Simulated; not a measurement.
**Band gap of InGa5As5P (zincblende [001] superlattice) from density functionals to GW**

Wanted: a ladder of band gaps for InGa5As5P (zincblende [001] superlattice), from density functionals to G0W0.

Main program and level: unnamed code; density functionals, hybrids and G0W0, plane waves, PAW.

### 1. The structure

The cell holds 12 atoms: 1 In, 1 P, 5 Ga and 5 As. Cell: a = 4.030 Å, b = 4.023 Å, c = 17.090 Å, α = 90.0°, β = 90.0°, γ = 90.0°. It derives from InP. Regions: InP, 2 atoms (1 In and 1 P); GaAs, 10 atoms (5 Ga and 5 As). The structure's axis is c.

The structure was relaxed with PBEsol. The runs that relaxed it are not among those shown.

The logs state that the PAW files were generated under PBE.

### 2. PBEsol on the 6×6×2 mesh

Levels along a band path and on the mesh show where this functional puts the band edges.

This step: DFT, PBEsol, plane waves, PAW; PAW set soft_1.

input.yaml reads:

```yaml
crystal:
  lattice:
    - [4.0297510915, 0.0, 0.0]
    - [0.0, 4.0230831466, 0.0]
    - [0.0, 0.0, 17.0896678541]
  atoms:
    - { symbol: In, position: [0.0, 0.0, 0.051311497] }
    - { symbol: P, position: [0.5, 0.0, 0.1408201969] }
    - { symbol: Ga, position: [0.5, 0.5, 0.2165492488] }
    - { symbol: As, position: [0.0, 0.5, 0.2986497971] }
    - { symbol: Ga, position: [0.0, 0.0, 0.3808264573] }
    - { symbol: As, position: [0.5, 0.0, 0.4629574688] }
    - { symbol: Ga, position: [0.5, 0.5, 0.5452768029] }
    - { symbol: As, position: [0.0, 0.5, 0.6273725276] }
    - { symbol: Ga, position: [0.0, 0.0, 0.7097326253] }
    - { symbol: As, position: [0.5, 0.0, 0.7918639746] }
    - { symbol: Ga, position: [0.5, 0.5, 0.8743633287] }
    - { symbol: As, position: [0.0, 0.5, 0.9555952554] }
kpoints:
  mp_grid: { grid: [6, 6, 2] }
  band_path:
    path:
      - [[0.0, 0.0, 0.0], [0.5, 0.0, 0.0], [0.5, 0.5, 0.0], [0.0, 0.5, 0.0], [0.0, 0.0, 0.0], [0.0, 0.0, 0.5], [0.5, 0.0, 0.5], [0.5, 0.5, 0.5], [0.0, 0.5, 0.5], [0.0, 0.0, 0.5]]
      - [[0.5, 0.0, 0.0], [0.5, 0.0, 0.5]]
      - [[0.0, 0.5, 0.0], [0.0, 0.5, 0.5]]
      - [[0.5, 0.5, 0.0], [0.5, 0.5, 0.5]]
    npoints: 10
hamiltonian:
  xc: pbesol
  pseudopotentials: { kind: paw, paw: { folder: soft_1 }, xc_functional: pbe }
scf:
  occupations: { method: fermi_dirac, width: 0.02 }
  n_extra_bands: 8
output:
  eigenvalues: true
  write_density: true
  write_potential: true
  elf: true
  volumetric_format: npy
```

Run with:

```
dft run input.yaml --threads 3 --pin off --max-ram 92160MiB --backend cuda --events-out ev --progress --plain --runs-dir out --devices 1 --max-vram 13GiB
```

Numbers of over 12 decimals in the logs are rounded to 6 here.

The program printed:

```text
scf.n_extra_bands = 8 over 79 filled bands (N_el = 158.0): the run solves 87 bands
GPUs: using 1 of 1 available (devices: 1).
Engine: dft, x86_64-unknown-linux-gnu
Pseudopotentials: kind: paw
Pseudopotential: In, paw, valence charge 13, recommended cutoff 420 eV (normal), soft_1/In.paw
Pseudopotential: P, paw, valence charge 5, recommended cutoff 420 eV (normal), soft_1/P.paw
Pseudopotential: Ga, paw, valence charge 13, recommended cutoff 420 eV (normal), soft_1/Ga.paw
Pseudopotential: As, paw, valence charge 15, recommended cutoff 420 eV (normal), soft_1/As.paw
Functional definition: PBEsol
  exchange = pbesol_x
  correlation = pbesol_c
device memory: the entry about to start is reckoned to put 6.3 GiB on a device that reports 55.0 GiB free (of which the cap on the GPU budget leaves the run 13.0 GiB)
GPU FFT provider: cuFFT
GPU libraries: cuBLAS 13.8.2, cuFFT 12.4.0, cuSOLVER 12.3.4
Crystal: 12 atoms, lattice volume = 277.058 Å³
Basis set: ecut = 420 eV, 5449 PW (Γ)
Bands: 87, of which v1, the nominal top of the filled ones, is band 79 counted from 1 (78 counted from 0)
Symmetry: 4 space group operations
Space group: Pmm2 (ITA 25), of the structure as read, at distance tolerance 6.5e-5 Å
k-points: 32 of 72
Non-local potential: In, projectors of the file, l = 0: 2, l = 1: 2, l = 2: 2, l = 3: 1
Non-local potential: P, projectors of the file, l = 0: 2, l = 1: 2, l = 2: 1
Non-local potential: Ga, projectors of the file, l = 0: 2, l = 1: 2, l = 2: 3, l = 3: 1
Non-local potential: As, projectors of the file, l = 0: 2, l = 1: 2, l = 2: 3, l = 3: 1
PAW form: soft (Blöchl's): semilocal exchange-correlation on the pseudo side does not see the compensation charge
PAW frozen core: In, regenerated for the run's functional, and the local potential with it (the file was generated under x = pbe(κ = 0.804, μ = 0.219515), c = pbe(β = 0.066725))
PAW frozen core: P, regenerated for the run's functional, and the local potential with it (the file was generated under x = pbe(κ = 0.804, μ = 0.219515), c = pbe(β = 0.066725))
PAW frozen core: Ga, regenerated for the run's functional, and the local potential with it (the file was generated under x = pbe(κ = 0.804, μ = 0.219515), c = pbe(β = 0.066725))
PAW frozen core: As, regenerated for the run's functional, and the local potential with it (the file was generated under x = pbe(κ = 0.804, μ = 0.219515), c = pbe(β = 0.066725))
PAW one-centre angular grid: In, 590 points (default); XC on 64 Gauss nodes
PAW one-centre angular grid: P, 110 points (default); XC on 64 Gauss nodes
PAW one-centre angular grid: Ga, 590 points (default); XC on 64 Gauss nodes
PAW one-centre angular grid: As, 590 points (default); XC on 64 Gauss nodes
Initial density: superposition of atomic densities (chi_scale 0.1, normalization cell, long waves kept (reshape's long-wave potential 0.53 eV rms))
Initial wavefunctions: pseudopotential atomic-orbital guess
GPU buffer pool allocated for 87480 grid points (all kernels)
GPU transforms: local potential and band sums: pruned to the plane-wave sphere, on 27×27×120
Functional: x = pbesol(κ = 0.804, μ = 0.123457), c = pbesol(β = 0.046)
SCF iter   1: F=—  HF=-49051.213129 eV  |F-HF|=—  |Δ(HF+E_count)|=         —  Δρ=4.10e-2  dr2=5.45e0  ethr=3.10e-3  ⟨swp⟩=6.6  Hψ=11725  notcnv=0
preconditioner: auto → Resta (q_TF=auto, 2.485 Å⁻¹)  ε∞=4.1  [insulator: Δε(μ)=0.132 eV  Ē_g=13.195 eV  σ=0.020 eV  W_gap=0.93  n_scr=84 (ndim 8)  ℏωp=23.2 eV  f_vac=0.001  D(μ)=0.10/eV (n_scr^D=0)  ε∞_Penn≈4.1]
SCF iter   2: F=—  HF=-49050.438511 eV  |F-HF|=—  |Δ(HF+E_count)|=   7.75e-1  Δρ=2.31e-2  dr2=1.10e0  ethr=3.10e-3  ⟨swp⟩=2.2  Hψ=3574  notcnv=0  defer=86
SCF iter   3: F=—  HF=-49050.234211 eV  |F-HF|=—  |Δ(HF+E_count)|=   2.04e-1  Δρ=9.34e-3  dr2=2.86e-1  ethr=6.95e-4  ⟨swp⟩=2.5  Hψ=3382  notcnv=0  defer=92
SCF iter   4: F=—  HF=-49050.187712 eV  |F-HF|=—  |Δ(HF+E_count)|=   4.65e-2  Δρ=1.83e-3  dr2=1.49e-2  ethr=1.81e-4  ⟨swp⟩=3.3  Hψ=4213  notcnv=0  defer=92
SCF iter   5: F=—  HF=-49050.188168 eV  |F-HF|=—  |Δ(HF+E_count)|=   4.56e-4  Δρ=1.10e-3  dr2=3.48e-3  ethr=9.44e-6  ⟨swp⟩=3.0  Hψ=5769  notcnv=0  defer=84
SCF iter   6: F=—  HF=-49050.188276 eV  |F-HF|=—  |Δ(HF+E_count)|=   1.08e-4  Δρ=4.08e-4  dr2=8.18e-4  ethr=2.20e-6  ⟨swp⟩=2.1  Hψ=4995  notcnv=0  defer=84
SCF iter   7: F=—  HF=-49050.188435 eV  |F-HF|=—  |Δ(HF+E_count)|=   1.58e-4  Δρ=1.08e-4  dr2=5.21e-5  ethr=5.18e-7  ⟨swp⟩=2.0  Hψ=5229  notcnv=0  defer=84
SCF iter   8: F=—  HF=-49050.188829 eV  |F-HF|=—  |Δ(HF+E_count)|=   3.94e-4  Δρ=4.55e-5  dr2=5.61e-6  ethr=3.30e-8  ⟨swp⟩=2.0  Hψ=5279  notcnv=0  defer=84
SCF iter   9: F=—  HF=-49050.188839 eV  |F-HF|=—  |Δ(HF+E_count)|=   9.67e-6  Δρ=1.29e-5  dr2=5.26e-7  ethr=3.55e-9  ⟨swp⟩=2.0  Hψ=5252  notcnv=0  defer=84
SCF iter  10: F=—  HF=-49050.188840 eV  |F-HF|=—  |Δ(HF+E_count)|=   5.95e-7  Δρ=4.45e-6  dr2=1.76e-7  ethr=6.33e-11  ⟨swp⟩=10.5  Hψ=11094  notcnv=0
SCF iter  11: F=-49050.188840 eV  HF=-49050.188840 eV  |F-HF|=3.19e-9  |Δ(HF+E_count)|=   1.16e-8  Δρ=1.90e-6  dr2=1.51e-8  ethr=6.33e-11  ⟨swp⟩=3.0  Hψ=7132  notcnv=0
SCF 1 converged in 11 iterations: F = -49050.188840 eV  dr2 = 1.51e-8
[...]
device memory: the entry about to start is reckoned to put 5.2 GiB on a device that reports 54.1 GiB free (of which the cap on the GPU budget leaves the run 13.0 GiB)
NSCF: frozen V_eff on 124 k-points
SCF converged after 11 iterations
Free energy (F): -49050.188840 eV
Harris-Foulkes:  -49050.188840 eV  (|F-HF|=3.19e-9)
Internal energy: -49050.188837 eV  (E = F + TS)
E sigma→0 (E₀):  -49050.188838 eV
Entropy (-TS):   -0.000003 eV (-0.000 meV/atom)
Fermi energy:    7.843201 eV
--- Per-component energies (eV) ---
  E_band       = -1681.509137
  E_kinetic    = 1336.743865
  E_local      = -21448.196875  (includes V_loc(G=0)·N_el)
  E_nonlocal   = -2059.286840
  E_hartree    = 12088.232280
  E_xc         = -877.834693
  E_vxc        = -799.606567  (∫ρ·V_xc dr)
  E_paw        = -24297.896204  (= ΣΔE_a)
  E_vpaw       = -2887.625749  (= ΣTr[D̂ρ^β])
  E_aug_tail   = -0.000882  (compensation charges beyond the density's cutoff)
  E_ewald      = -13801.378533
  E_core_change = 9.429046  (= ΣΔE_core)
  E_smearing   = -0.000003  (= −TS)
  E_closure    = 0.000000  (closes the sum)
  Σ components = -49050.188840   (vs F -49050.188840, Δ=0.00e0)
--- Band table (eV; the first three rows and the last of 32) ---
  k-point 0: bands = [... 75 lower, 6.8316, 7.5611, 7.6009, 7.6755, 8.0100, 8.9279, 9.0799, 9.1851, ... 4 higher]
  k-point 1: bands = [... 75 lower, 7.2101, 7.2281, 7.3330, 7.4763, 8.8552, 8.9430, 9.1503, 9.2449, ... 4 higher]
  k-point 2: bands = [... 75 lower, 6.7387, 6.7959, 6.9855, 7.4855, 9.2451, 9.3590, 9.5845, 9.6603, ... 4 higher]
  k-point 31: bands = [... 75 lower, 4.7960, 4.8060, 4.8239, 4.8485, 9.3403, 9.5285, 9.5599, 9.6445, ... 4 higher]
```

It took 21 s on 1 × NVIDIA H100 80GB HBM3 (shared by 6 runs) with 3 threads of AMD EPYC 7R13 (Zen 3), shared host; peak memory 1.2 GiB; 17 s of CPU time.

Reading the cycles: dr2 is the Hartree energy of the density residual (eV), the measure of convergence; HF is the Harris–Foulkes estimate of the energy, which meets the free energy F at convergence.

This step gave:

```
filled bands         : 79
gap                  : 0.3345 eV
valence top at       : Γ
conduction bottom at : Γ
least direct gap     : 0.3345 eV
```

Over mesh and path the gap is 0.335 eV, direct, at k = Γ.

### 3. PBEsol+SOC on the 6×6×2 mesh

This run has two-component orbitals with spin-orbit coupling.

This step: DFT, PBEsol with spin-orbit coupling, plane waves, PAW; PAW set soft_1.

input.yaml, the sections that differ from step 2:

```yaml
kpoints:
  mp_grid: { grid: [6, 6, 2] }
  band_path:
    path:
      - [0.0, 0.0, 0.0]
      - [0.5, 0.0, 0.0]
      - [0.5, 0.5, 0.0]
      - [0.0, 0.5, 0.0]
      - [0.0, 0.0, 0.5]
      - [0.5, 0.0, 0.5]
      - [0.5, 0.5, 0.5]
      - [0.0, 0.5, 0.5]
    npoints: 1
hamiltonian:
  xc: pbesol
  pseudopotentials: { kind: paw_fr, paw: { folder: soft_1 }, xc_functional: pbe }
scf:
  occupations: { method: fermi_dirac, width: 0.02 }
  n_extra_bands: 16
magnetization:
  noncollinear: true
  spin_orbit: true
# crystal, output: as in step 2
```

The program printed:

```text
[...]
GPUs: using 1 of 1 available (devices: 1).
[...]
non-collinear run that drives no moment, with spin-orbit: no starting moment large enough to seed its density (crystal.atoms[].spin), no starting occupations that ask for one, no magnetisation constraint and no magnetic field, so the semilocal B_xc is pinned to zero
[...]
GPU FFT provider: cuFFT
GPU libraries: cuBLAS 13.8.2, cuFFT 12.4.0, cuSOLVER 12.3.4
Crystal: 12 atoms, lattice volume = 277.058 Å³
Basis set: ecut = 420 eV, 5449 PW (Γ)
Bands: 174, of which v1, the nominal top of the filled ones, is band 158 counted from 1 (157 counted from 0)
Symmetry: 4 space group operations + 4 with time reversal
[...]
k-points: 32 of 72
Projection manifold: j_resolved (fully-relativistic pseudo-atomic orbitals)
[...]
GPU buffer pool allocated for 87480 grid points (all kernels)
[...]
site 7: m = (+0.0000, +0.0000, +0.0000) μB, |m| = 0.0000 μB  (R = 1.01 Å)
  site 8: m = (+0.0000, +0.0000, +0.0000) μB, |m| = 0.0000 μB  (R = 1.01 Å)
  site 9: m = (+0.0000, +0.0000, +0.0000) μB, |m| = 0.0000 μB  (R = 1.01 Å)
  site 10: m = (+0.0000, +0.0000, +0.0000) μB, |m| = 0.0000 μB  (R = 1.01 Å)
  site 11: m = (+0.0000, +0.0000, +0.0000) μB, |m| = 0.0000 μB  (R = 1.01 Å)
Free energy (F): -49053.054075 eV
[...]
Internal energy: -49053.054062 eV  (E = F + TS)
E sigma→0 (E₀):  -49053.054069 eV
Entropy (-TS):   -0.000013 eV (-0.001 meV/atom)
Fermi energy:    7.881721 eV
[...]
--- Band table (eV; the first three rows and the last of 32) ---
  k-point 0: bands = [... 154 lower, 7.6771, 7.6771, 7.7515, 7.7515, 8.0115, 8.0115, 8.9276, 8.9276, ... 12 higher]
  k-point 1: bands = [... 154 lower, 7.3663, 7.3663, 7.5025, 7.5025, 8.8555, 8.8555, 8.9430, 8.9430, ... 12 higher]
  k-point 2: bands = [... 154 lower, 6.9752, 6.9799, 7.4957, 7.4990, 9.2421, 9.2463, 9.3545, 9.3624, ... 12 higher]
  k-point 31: bands = [... 154 lower, 4.8466, 4.8466, 4.8611, 4.8611, 9.3382, 9.3382, 9.5275, 9.5275, ... 12 higher]
[key lines of the parts left out:]
SCF converged after 11 iterations
Magnetization: |M| = 0.0000 μB,  M = (+0.0000, +0.0000, +0.0000) μB
```

Wall time 19 s (1 × NVIDIA H100 80GB HBM3 (shared by 6 runs) with 3 threads); peak memory 2.3 GiB; 34 s of CPU time.

This step gave:

* gap: 0.2600 eV
* valence top at: Γ
* conduction bottom at: Γ
* least direct gap: 0.2600 eV

Over mesh and listed points the gap is 0.260 eV, direct, at k = Γ. PBEsol+SOC against PBEsol: 0.260 − 0.335 = −0.075 eV, with the same mesh, set of files (read in its fully relativistic form for the spin-orbit run) and cutoff, and both edges at the same k points. The spin-orbit run sees mesh and listed points alone, so its gap is an upper bound: the coupling can move an edge off these points, the more so as this crystal has no centre of inversion, and the change over the zone, its sign included where it is small, is not known.

### 4. HSE06 on the 4×4×2 mesh

HSE06 mixes in a quarter of exact exchange at short range.

This step: DFT, HSE06, plane waves, PAW; PAW set soft_1.

input.yaml, as its differences from that of step 3:

```diff
@@ -19,3 +19,3 @@
 kpoints:
-  mp_grid: { grid: [6, 6, 2] }
+  mp_grid: { grid: [4, 4, 2] }
   band_path:
@@ -32,10 +32,7 @@
 hamiltonian:
-  xc: pbesol
-  pseudopotentials: { kind: paw_fr, paw: { folder: soft_1 }, xc_functional: pbe }
+  xc: hse06
+  pseudopotentials: { kind: paw, paw: { folder: soft_1 } }
 scf:
-  occupations: { method: fermi_dirac, width: 0.02 }
-  n_extra_bands: 16
-magnetization:
-  noncollinear: true
-  spin_orbit: true
+  occupations: { method: fixed }
+  n_extra_bands: 8
 output:
```

The program printed:

```text
[...]
GPUs: using 1 of 1 available (devices: 1).
[...]
davidson cushion auto → on  (no smearing: the cushion is to keep the highest requested band from converging to the state above it; pin scf.eigensolver.cushion to override)
[...]
GPU FFT provider: cuFFT
GPU libraries: cuBLAS 13.8.2, cuFFT 12.4.0, cuSOLVER 12.3.4
Crystal: 12 atoms, lattice volume = 277.058 Å³
Basis set: ecut = 420 eV, 5449 PW (Γ)
[...]
Fermi energy:    7.398774 eV
[...]
--- Band table (eV; the first three rows and the last of 18) ---
  k-point 0: bands = [... 75 lower, 6.5085, 7.3106, 7.3158, 7.3988, 8.6816, 9.3802, 9.5505, 9.6503, ... 4 higher]
  k-point 1: bands = [... 75 lower, 6.9068, 6.9244, 7.0407, 7.1974, 9.3201, 9.4076, 9.6835, 9.7455, ... 4 higher]
  k-point 2: bands = [... 75 lower, 6.4152, 6.4604, 6.5804, 7.0170, 9.5771, 9.7563, 10.0012, 10.3076, ... 4 higher]
  k-point 17: bands = [... 75 lower, 4.3128, 4.3262, 4.3292, 4.3814, 9.7792, 9.9802, 10.0163, 10.0928, ... 4 higher]
[key lines of the parts left out:]
Free energy (F): -49566.331111 eV
```

It took 87 s on 1 × NVIDIA H100 80GB HBM3 (shared by 6 runs) with 3 threads; peak memory 2.1 GiB.

Numbers from this step:

```yaml
gap: 1.283 eV
valence_top_at: Γ
conduction_bottom_at: Γ
least_direct_gap: 1.283 eV
exact_exchange_fraction: 0.25
```

Over mesh and listed points the gap is 1.283 eV, direct, at k = Γ. HSE06 against PBEsol: 1.283 − 0.335 = +0.948 eV. The runs also differ in mesh (6×6×2 and 4×4×2), so how much of this comes from the functional alone is not known. The program's warnings for this run: metallic iterate.

### 5. G0W0@PBEsol, 4×4×2 mesh, 1155 empty bands, screening to 150 eV, PAW set soft_1 files

G0W0 replaces the xc potential by a self-energy built once from the orbitals of the start. Levels are corrected in the window of bands that the input names, at points of the mesh.

This step: G0W0 on PBEsol, plane waves, PAW; PAW set soft_1.

input.yaml, as its differences from that of step 4:

```diff
@@ -20,24 +20,12 @@
   mp_grid: { grid: [4, 4, 2] }
-  band_path:
-    path:
-      - [0.0, 0.0, 0.0]
-      - [0.5, 0.0, 0.0]
-      - [0.5, 0.5, 0.0]
-      - [0.0, 0.5, 0.0]
-      - [0.0, 0.0, 0.5]
-      - [0.5, 0.0, 0.5]
-      - [0.5, 0.5, 0.5]
-      - [0.0, 0.5, 0.5]
-    npoints: 1
 hamiltonian:
-  xc: hse06
-  pseudopotentials: { kind: paw, paw: { folder: soft_1 } }
+  xc: pbesol
+  pseudopotentials: { kind: paw, paw: { folder: soft_1 }, xc_functional: pbe }
 scf:
   occupations: { method: fixed }
-  n_extra_bands: 8
-output:
-  eigenvalues: true
-  write_density: true
-  write_potential: true
-  elf: true
-  volumetric_format: npy
+gw:
+  n_empty_bands: 1155
+  ecut_chi: 150.0
+  qp_bands: [v4, c4]
+  qp_kpoints: band_edges
+  screening: { model: contour_deformation }
```

The program printed:

```text
GPUs: using 1 of 1 available (devices: 1).
[...]
GPU FFT provider: cuFFT
GPU libraries: cuBLAS 13.8.2, cuFFT 12.4.0, cuSOLVER 12.3.4
Crystal: 12 atoms, lattice volume = 277.058 Å³
Basis set: ecut = 420 eV, 5449 PW (Γ)
Bands: 95, of which v1, the nominal top of the filled ones, is band 79 counted from 1 (78 counted from 0)
Symmetry: 4 space group operations
[...]
k-points: 18 of 32
[...]
0    83      9.1887    -7.4522    -3.9074   -11.4051  0.7617     9.2343     9.2342  root
[...]
17    80      9.3438    -7.1983    -3.8239   -11.0302  0.7640     9.3518     9.3518  root
    17    81      9.5341    -7.0679    -3.8557   -10.9201  0.7644     9.5307     9.5307  root
    17    82      9.5658    -7.1247    -3.8625   -10.9862  0.7645     9.5648     9.5648  root
    17    83      9.6477    -6.9729    -3.8846   -10.8449  0.7634     9.6352     9.6352  root
[key lines of the parts left out:]
SCF converged after 11 iterations
Free energy (F): -49049.909447 eV
Fermi energy:    7.690282 eV
```

Run time: 3.6 min. Hardware: 1 × NVIDIA H100 80GB HBM3 (shared by 6 runs) with 3 threads; peak memory 7.2 GiB; 6.7 min of CPU time.

Numbers from this step:

| Property | Result |
| --- | --- |
| bands summed | 1234 |
| RPA ε∞ on this mesh (eigenvalues) | 63.09, 88.23, 136.8 |
| plane waves in the screening matrix | 1131 |
| G0W0 gap over the corrected points | 1.046 eV |
| k of the valence top | 0, 0, 0 |
| k of the conduction bottom | 0, 0, 0 |
| starting gap on the mesh | 0.3282 eV |
| Z at the valence top | 0.7477 |
| Z at the conduction bottom | 0.7622 |
| least direct G0W0 gap over the corrected points | 1.046 eV |

Over 11 of 18 irreducible mesh points the G0W0 gap is 1.046 eV, direct, at k = Γ. The PBEsol gap of this run on the mesh is 0.328 eV. The two states that bound the G0W0 gap lie that far apart at the start, so the correction of the gap is 1.046 − 0.328 = +0.718 eV.

[end of part 1 of 2]

[Paths, hosts, dates, memory and timing lines, banners, echoed tables and standing remarks are left out of the program output.]

[Logs are printed without paths, hosts, clocks, repeated set-up lines and the standing remarks that a program may print on its own settings, such as how far it seeks lower states.]

[Runs of the session that timed out or met a known fault of the program may be left out.]

[Cells called generated may have been cut or substituted from an entry of the Crystallography Open Database or the Materials Project.]

[Hosts, paths, dates, database ids (printed as entryN), source tags and the programs' standing remarks are cut or masked in the printed files.]

[Where an RPA ε∞ is given, it is that of the G0W0 mesh and is not shown converged in it. Names of k-points follow the symmetry that the program found, which can be lower than the space group named. Band edges on a path are those of the sampled points; other points can move an edge, and change direct to indirect where valleys lie close.]

[Hybrid gaps are those of their k-mesh and are not shown converged in it.]
